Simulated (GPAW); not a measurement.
**Screening of a field by 2H-WSTe monolayer**

Wanted: the out-of-plane polarisability of 2H-WSTe monolayer.

Program: GPAW 26.7.0. Level of theory: GPAW, PAW setups; layer in a repeated cell with vacuum, relaxation of atoms and in-plane cell, in the first sound run; inputs show where later runs differ. Results are calculated unless marked as measured.

This is a report of a sequence of runs, with most program output left out.

## Step 1: The structure

The cell holds 3 atoms: 1 Te, 1 W and 1 S. Cell: a = 3.365 Å, b = 3.365 Å, c = 19.714 Å, α = 90.0°, β = 90.0°, γ = 120.0°. Vacuum lies along c.

Coordinates:

```cif
data_structure
_symmetry_space_group_name_H-M 'P 1'
_symmetry_Int_Tables_number 1
_cell_length_a 3.3650
_cell_length_b 3.3650
_cell_length_c 19.7137
_cell_angle_alpha 90.000
_cell_angle_beta 90.000
_cell_angle_gamma 120.000
_cell_volume 193.32
loop_
_atom_site_label
_atom_site_type_symbol
_atom_site_fract_x
_atom_site_fract_y
_atom_site_fract_z
_atom_site_occupancy
Te1 Te 0.33333 0.66667 0.40581 1
W2 W 0.00000 0.00000 0.51214 1
S3 S 0.33333 0.66667 0.59419 1
```

## Step 2: Relaxing the atoms

Forces are removed first; all later runs use this geometry.

The input, run.py:

```python
import json
import numpy as np
from ase import Atoms
from ase.filters import FrechetCellFilter
from ase.optimize import BFGS
from gpaw import GPAW, PW

slab = Atoms(
    ['Te', 'W', 'S'],
    positions=[
        [-0.00000, 1.94278, 8.00000],
        [0.00000, 0.00000, 10.09613],
        [-0.00000, 1.94278, 11.71365]],
    cell=[[3.365, 0.0, 0.0], [-1.6825, 2.91418, 0.0], [0.0, 0.0, 19.7137]],
    pbc=[True, True, True])

slab.calc = GPAW(mode=PW(600), xc='PBE', kpts={'size': (9, 9, 1), 'gamma': True},
                 occupations={'name': 'fermi-dirac', 'width': 0.05}, nbands='160%',
                 convergence={'density': 1e-05}, maxiter=200,
                 symmetry={'tolerance': 1e-3}, txt='slab.txt')
result = {}
# The in-plane cell is free; stress needs a cell that repeats along all three vectors
path = []
opt = BFGS(FrechetCellFilter(slab, mask=[1, 1, 0, 0, 0, 1]), maxstep=0.2)
opt.attach(lambda: path.append((slab.get_potential_energy(), slab.positions.tolist(), slab.get_forces().tolist())))
result['relaxed'] = bool(opt.run(fmax=0.02, steps=45))
result['path'] = path
result['cell'] = slab.cell.tolist()
print('in-plane lattice', slab.cell.cellpar().round(4)[[0, 1, 5]])
energy = slab.get_potential_energy()
fermi = slab.calc.get_fermi_level()
v = slab.calc.get_electrostatic_potential().mean((0, 1)) - fermi
n = slab.calc.get_pseudo_density().mean((0, 1))
L = slab.cell[2, 2]
z = np.arange(len(v)) * L / len(v)
low, high = slab.positions[:, 2].min(), slab.positions[:, 2].max()
below, above = np.interp([low - 5.8, high + 5.8], z, v)
slopes = [np.interp(x, z, np.gradient(v, z)) for x in (low - 5.8, high + 5.8)]
eps = np.array([[slab.calc.get_eigenvalues(k, s) for k in range(len(slab.calc.get_ibz_k_points()))]
                for s in range(slab.calc.get_number_of_spins())]) - fermi
top, bottom = eps[eps < 0].max(), eps[eps > 0].min()
dipole = slab.get_dipole_moment()[2]
print(f'energy {energy:.4f} eV, Fermi level {fermi:.4f} eV, dipole {dipole:.5f} e A')
print(f'potential 5.8 A off the faces, from the Fermi level: lower {below:.4f} eV, upper {above:.4f} eV')
print(f'slope of the potential there: lower {slopes[0]:.5f}, upper {slopes[1]:.5f} eV/A')
print(f'nearest levels on the mesh: {top:.4f} and {bottom:.4f} eV')
print('magnetic moment', round(slab.get_magnetic_moment(), 3))
result.update(energy=energy, fermi=fermi, dipole=dipole, below=below, above=above, slopes=slopes, edges=[top, bottom],
              z=z.tolist(), v=v.tolist(), n=n.tolist(), positions=slab.positions.tolist(),
              forces=slab.get_forces(apply_constraint=False).tolist(), moments=slab.get_magnetic_moments().tolist())
json.dump(result, open('result.json', 'w'))
```

Command:

```
$ OMP_NUM_THREADS=1 OPENBLAS_NUM_THREADS=1 python run.py
```

It took 1.7 min on 1 thread of AMD EPYC 9R14 (Zen 4), shared host; peak memory 0.36 GiB.

Numbers from this step:

```yaml
dipole_along_the_normal: -0.1069 e·Å
levels_nearest_the_fermi_level_on_the_mesh: -0.6157, 0.6419 eV from the Fermi level
```

Table of electrostatic potential energy of an electron (without an applied field's), less the Fermi level, planar mean by z:

z (Å), electrostatic potential energy of an electron (without an applied field's), less the Fermi level, planar mean (eV) and a bar from the least value:
```
      0.0        4.4 #############################
      0.5        4.3 #############################
      1.0        4.3 #############################
      1.5        4.2 #############################
      2.0        4.2 #############################
      2.5        4.1 #############################
      3.0        4.1 #############################
      3.5        4.0 #############################
      4.0        4.0 #############################
      4.5        3.9 #############################
      5.0        3.9 #############################
      5.5        3.8 #############################
      6.0        3.6 #############################
      6.5        3.1 ############################
      7.0        1.0 ##########################
      7.5       -6.5 #################
      8.0      -22.1 
      8.5      -17.6 #####
      9.0       -5.7 ##################
      9.5       -9.6 ##############
     10.0      -21.0 #
     10.5      -13.8 #########
     11.0       -7.4 ################
     11.5      -16.9 ######
     12.0       -5.6 ##################
     12.5        2.7 ###########################
     13.0        4.5 ##############################
     13.5        4.9 ##############################
     14.0        4.9 ##############################
     14.5        4.9 ##############################
     15.0        4.9 ##############################
     15.5        4.8 ##############################
     16.0        4.8 ##############################
     16.5        4.7 ##############################
     17.0        4.7 ##############################
     17.5        4.6 ##############################
     18.0        4.6 ##############################
     18.5        4.5 ##############################
     19.0        4.5 #############################
     19.5        4.4 #############################
```

The pseudo valence density, planar mean by z:

| z (Å) | pseudo valence density, planar mean (e/Å³) |
| --- | --- |
| 4.5 | 9.6e-5 |
| 5.0 | 4.1e-4 |
| 5.5 | 0.00169 |
| 6.0 | 0.00704 |
| 6.5 | 0.0293 |
| 7.0 | 0.112 |
| 7.5 | 0.296 |
| 8.0 | 0.177 |
| 8.5 | 0.309 |
| 9.0 | 0.385 |
| 9.5 | 0.518 |
| 10.0 | 1.30 |
| 10.5 | 0.774 |
| 11.0 | 0.494 |
| 11.5 | 0.395 |
| 12.0 | 0.348 |
| 12.5 | 0.127 |
| 13.0 | 0.0283 |
| 13.5 | 0.00586 |
| 14.0 | 0.00125 |
| 14.5 | 2.8e-4 |
| 15.0 | 6.6e-5 |

The relaxation lowered the energy of the cell by 0.362 eV (energies extrapolated to zero smearing; the optimiser's log prints free energies). The largest force left on a free atom is 0.0061 eV/Å.

## Step 3: The slab's potential

The work function is the vacuum plateau of the electrostatic potential less the Fermi level; a dipole layer lets the two faces have plateaus of their own.

This step: GPAW, PAW setups; slab in vacuum (GPAW 26.7.0).

The cell differs from the one that the last finished run ended in (c 19.714 → 19.391 Å).

Edit run.py of step 2 so:

```diff
@@ -3,4 +3,2 @@
 from ase import Atoms
-from ase.filters import FrechetCellFilter
-from ase.optimize import BFGS
 from gpaw import GPAW, PW
@@ -10,21 +8,14 @@
     positions=[
-        [-0.00000, 1.94278, 8.00000],
-        [0.00000, 0.00000, 10.09613],
-        [-0.00000, 1.94278, 11.71365]],
-    cell=[[3.365, 0.0, 0.0], [-1.6825, 2.91418, 0.0], [0.0, 0.0, 19.7137]],
-    pbc=[True, True, True])
+        [0.00000, 1.94113, 8.00000],
+        [0.00000, 0.00000, 9.90808],
+        [0.00000, 1.94113, 11.39144]],
+    cell=[[3.36215, 0.0, 0.0], [-1.68107, 2.91171, 0.0], [0.0, 0.0, 19.3914]],
+    pbc=[True, True, False])
 
-slab.calc = GPAW(mode=PW(600), xc='PBE', kpts={'size': (9, 9, 1), 'gamma': True},
+slab.calc = GPAW(mode=PW(400), xc='PBE', kpts={'size': (9, 9, 1), 'gamma': True},
                  occupations={'name': 'fermi-dirac', 'width': 0.05}, nbands='160%',
                  convergence={'density': 1e-05}, maxiter=200,
+                 poissonsolver={'dipolelayer': 'xy'},
                  symmetry={'tolerance': 1e-3}, txt='slab.txt')
 result = {}
-# The in-plane cell is free; stress needs a cell that repeats along all three vectors
-path = []
-opt = BFGS(FrechetCellFilter(slab, mask=[1, 1, 0, 0, 0, 1]), maxstep=0.2)
-opt.attach(lambda: path.append((slab.get_potential_energy(), slab.positions.tolist(), slab.get_forces().tolist())))
-result['relaxed'] = bool(opt.run(fmax=0.02, steps=45))
-result['path'] = path
-result['cell'] = slab.cell.tolist()
-print('in-plane lattice', slab.cell.cellpar().round(4)[[0, 1, 5]])
 energy = slab.get_potential_energy()
```

Wall time 9.7 s (1 thread); peak memory 0.19 GiB.

Numbers from this step:

```yaml
dipole_along_the_normal: -0.07619 e·Å
levels_nearest_the_fermi_level_on_the_mesh: -0.6081, 0.6374 eV from the Fermi level
upper_work_function: 5.107 eV
lower_work_function: 3.704 eV
upper_ionisation_energy: 5.715 eV
```

Table of electrostatic potential energy of an electron (without an applied field's), less the Fermi level, planar mean by z:

z (Å), electrostatic potential energy of an electron (without an applied field's), less the Fermi level, planar mean (eV) and a bar from the least value:
```
        0        4.4 #############################
        1        3.7 #############################
        2        3.7 #############################
        3        3.7 #############################
        4        3.7 #############################
        5        3.7 #############################
        6        3.4 ############################
        7       -0.6 ########################
        8      -24.1 
        9       -5.3 ###################
       10      -20.9 ###
       11       -9.8 ###############
       12       -1.5 #######################
       13        4.8 ##############################
       14        5.1 ##############################
       15        5.1 ##############################
       16        5.1 ##############################
       17        5.1 ##############################
       18        5.1 ##############################
       19        5.1 ##############################
```

The pseudo valence density, planar mean by z:

| z (Å) | pseudo valence density, planar mean (e/Å³) |
| --- | --- |
| 4 | 4.2e-5 |
| 5 | 6.9e-4 |
| 6 | 0.0118 |
| 7 | 0.170 |
| 8 | 0.124 |
| 9 | 0.383 |
| 10 | 1.26 |
| 11 | 0.489 |
| 12 | 0.273 |
| 13 | 0.0167 |
| 14 | 7.0e-4 |
| 15 | 3.8e-5 |

The layer is gapped, so the Fermi level lies somewhere inside the gap, set by smearing and numerics, and these work functions are no property of the material; the band edges below the vacuum level are. The potential is flat to 3.6e-5 eV/Å where it is read, so the vacuum is wide enough.

## Step 4: Field on

A uniform field along the normal polarises the slab; the atoms stay fixed, so this is the electronic response alone.

Edit run.py of step 3 so:

```diff
@@ -4,2 +4,3 @@
 from gpaw import GPAW, PW
+from gpaw.external import ConstantElectricField
 
@@ -18,2 +19,3 @@
                  poissonsolver={'dipolelayer': 'xy'},
+                 external=ConstantElectricField(-0.2, [0, 0, 1]),
                  symmetry={'tolerance': 1e-3}, txt='slab.txt')
```

It took 28 s on 1 thread; peak memory 0.26 GiB.

Numbers from this step:

```
dipole along the normal                                         : -0.1375 e·Å
levels nearest the Fermi level on the mesh                      : -0.6233, 0.6468 eV from the Fermi level
potential below the slab, the applied field's own ramp left out : 3.107 eV from the Fermi level
potential above the slab, the applied field's own ramp left out : 5.649 eV from the Fermi level
```

The electrostatic potential energy of an electron (without an applied field's), less the Fermi level, planar mean by z:

| z (Å) | electrostatic potential energy of an electron (without an applied field's), less the Fermi level, planar mean (eV) |
| --- | --- |
| 0.0 | 4.38 |
| 0.5 | 3.11 |
| 1.0 | 3.11 |
| 1.5 | 3.11 |
| 2.0 | 3.11 |
| 2.5 | 3.11 |
| 3.0 | 3.11 |
| 3.5 | 3.11 |
| 4.0 | 3.11 |
| 4.5 | 3.10 |
| 5.0 | 3.09 |
| 5.5 | 3.05 |
| 6.0 | 2.87 |
| 6.5 | 2.07 |
| 7.0 | -1.11 |
| 7.5 | -12.0 |
| 8.0 | -24.4 |
| 8.5 | -12.4 |
| 9.0 | -5.41 |
| 9.5 | -14.0 |
| 10.0 | -20.8 |
| 10.5 | -9.68 |
| 11.0 | -9.54 |
| 11.5 | -15.3 |
| 12.0 | -1.10 |
| 12.5 | 4.19 |
| 13.0 | 5.33 |
| 13.5 | 5.58 |
| 14.0 | 5.63 |
| 14.5 | 5.65 |
| 15.0 | 5.65 |
| 15.5 | 5.65 |
| 16.0 | 5.65 |
| 16.5 | 5.65 |
| 17.0 | 5.65 |
| 17.5 | 5.65 |
| 18.0 | 5.65 |
| 18.5 | 5.65 |
| 19.0 | 5.57 |

The dipole is now -0.138 e Å, against -0.076 in the run without a field.

## Step 5: Field on

Edit run.py of step 4 so:

```diff
@@ -19,3 +19,3 @@
                  poissonsolver={'dipolelayer': 'xy'},
-                 external=ConstantElectricField(-0.2, [0, 0, 1]),
+                 external=ConstantElectricField(-0.1, [0, 0, 1]),
                  symmetry={'tolerance': 1e-3}, txt='slab.txt')
```

Elapsed: 28 s, on 1 thread; peak memory 0.26 GiB.

Numbers from this step:

```yaml
dipole_along_the_normal: -0.1067 e·Å
levels_nearest_the_fermi_level_on_the_mesh: -0.6158, 0.6420 eV from the Fermi level
potential_below_the_slab_the_applied_field_s_own_ramp_left_out: 3.404 eV from the Fermi level
potential_above_the_slab_the_applied_field_s_own_ramp_left_out: 5.377 eV from the Fermi level
```

Table of electrostatic potential energy of an electron (without an applied field's), less the Fermi level, planar mean by z:

| z (Å) | electrostatic potential energy of an electron (without an applied field's), less the Fermi level, planar mean (eV) |
| --- | --- |
| 0 | 4.39 |
| 1 | 3.40 |
| 2 | 3.40 |
| 3 | 3.40 |
| 4 | 3.40 |
| 5 | 3.39 |
| 6 | 3.15 |
| 7 | -0.860 |
| 8 | -24.3 |
| 9 | -5.35 |
| 10 | -20.8 |
| 11 | -9.67 |
| 12 | -1.32 |
| 13 | 5.07 |
| 14 | 5.36 |
| 15 | 5.38 |
| 16 | 5.38 |
| 17 | 5.38 |
| 18 | 5.38 |
| 19 | 5.32 |

The dipole is now -0.107 e Å, against -0.076 in the run without a field.

## Step 6: Field on

Edit run.py of step 5 so:

```diff
@@ -19,3 +19,3 @@
                  poissonsolver={'dipolelayer': 'xy'},
-                 external=ConstantElectricField(-0.1, [0, 0, 1]),
+                 external=ConstantElectricField(-0.05, [0, 0, 1]),
                  symmetry={'tolerance': 1e-3}, txt='slab.txt')
```

It took 28 s on 1 thread; peak memory 0.26 GiB.

## Step 7: In a field

Edit run.py of step 6 so:

```diff
@@ -19,3 +19,3 @@
                  poissonsolver={'dipolelayer': 'xy'},
-                 external=ConstantElectricField(-0.05, [0, 0, 1]),
+                 external=ConstantElectricField(0.05, [0, 0, 1]),
                  symmetry={'tolerance': 1e-3}, txt='slab.txt')
```

Wall time 28 s (1 thread); peak memory 0.26 GiB.

The electrostatic potential energy of an electron (without an applied field's), less the Fermi level, planar mean by z:

z (Å), electrostatic potential energy of an electron (without an applied field's), less the Fermi level, planar mean (eV) and a bar from the least value:
```
        0        4.4 #############################
        1        3.9 #############################
        2        3.9 #############################
        3        3.9 #############################
        4        3.9 #############################
        5        3.8 #############################
        6        3.6 #############################
        7       -0.5 ########################
        8      -24.0 
        9       -5.3 ###################
       10      -20.9 ###
       11       -9.9 ###############
       12       -1.6 #######################
       13        4.7 ##############################
       14        5.0 ##############################
       15        5.0 ##############################
       16        5.0 ##############################
       17        5.0 ##############################
       18        5.0 ##############################
       19        4.9 ##############################
```

## Step 8: Field on

Edit run.py of step 7 so:

```diff
@@ -19,3 +19,3 @@
                  poissonsolver={'dipolelayer': 'xy'},
-                 external=ConstantElectricField(0.05, [0, 0, 1]),
+                 external=ConstantElectricField(0.1, [0, 0, 1]),
                  symmetry={'tolerance': 1e-3}, txt='slab.txt')
```

The job ended after 28 s (1 thread; peak memory 0.25 GiB).

Electrostatic potential energy of an electron (without an applied field's), less the Fermi level, planar mean against z:

| z (Å) | electrostatic potential energy of an electron (without an applied field's), less the Fermi level, planar mean (eV) |
| --- | --- |
| 0 | 4.42 |
| 1 | 4.00 |
| 2 | 4.00 |
| 3 | 4.00 |
| 4 | 4.00 |
| 5 | 3.99 |
| 6 | 3.73 |
| 7 | -0.367 |
| 8 | -23.9 |
| 9 | -5.23 |
| 10 | -20.9 |
| 11 | -9.93 |
| 12 | -1.75 |
| 13 | 4.55 |
| 14 | 4.83 |
| 15 | 4.84 |
| 16 | 4.84 |
| 17 | 4.84 |
| 18 | 4.84 |
| 19 | 4.81 |

The dipole is now -0.0451 e Å, against -0.076 in the run without a field.

## Step 9: In a field

Edit run.py of step 8 so:

```diff
@@ -19,3 +19,3 @@
                  poissonsolver={'dipolelayer': 'xy'},
-                 external=ConstantElectricField(0.1, [0, 0, 1]),
+                 external=ConstantElectricField(0.2, [0, 0, 1]),
                  symmetry={'tolerance': 1e-3}, txt='slab.txt')
```

Elapsed: 29 s, on 1 thread; peak memory 0.26 GiB.

The electrostatic potential energy of an electron (without an applied field's), less the Fermi level, planar mean by z:

| z (Å) | electrostatic potential energy of an electron (without an applied field's), less the Fermi level, planar mean (eV) |
| --- | --- |
| 0.0 | 4.44 |
| 0.5 | 4.31 |
| 1.0 | 4.31 |
| 1.5 | 4.31 |
| 2.0 | 4.31 |
| 2.5 | 4.31 |
| 3.0 | 4.31 |
| 3.5 | 4.31 |
| 4.0 | 4.31 |
| 4.5 | 4.30 |
| 5.0 | 4.29 |
| 5.5 | 4.24 |
| 6.0 | 4.03 |
| 6.5 | 3.18 |
| 7.0 | -0.120 |
| 7.5 | -11.1 |
| 8.0 | -23.8 |
| 8.5 | -11.9 |
| 9.0 | -5.17 |
| 9.5 | -13.9 |
| 10.0 | -20.9 |
| 10.5 | -10.0 |
| 11.0 | -10.1 |
| 11.5 | -16.0 |
| 12.0 | -1.97 |
| 12.5 | 3.21 |
| 13.0 | 4.29 |
| 13.5 | 4.51 |
| 14.0 | 4.56 |
| 14.5 | 4.57 |
| 15.0 | 4.57 |
| 15.5 | 4.57 |
| 16.0 | 4.57 |
| 16.5 | 4.57 |
| 17.0 | 4.57 |
| 17.5 | 4.57 |
| 18.0 | 4.57 |
| 18.5 | 4.57 |
| 19.0 | 4.56 |

The dipole is now -0.0142 e Å, against -0.076 in the run without a field.

(Continued in part 2 of 2.)

[Logs are printed without paths, hosts, clocks, repeated set-up lines and the standing remarks that a program may print on its own settings, such as how far it seeks lower states.]

[Hosts, paths, dates, database ids (printed as entryN), source tags and the programs' standing remarks are cut or masked in the printed files.]
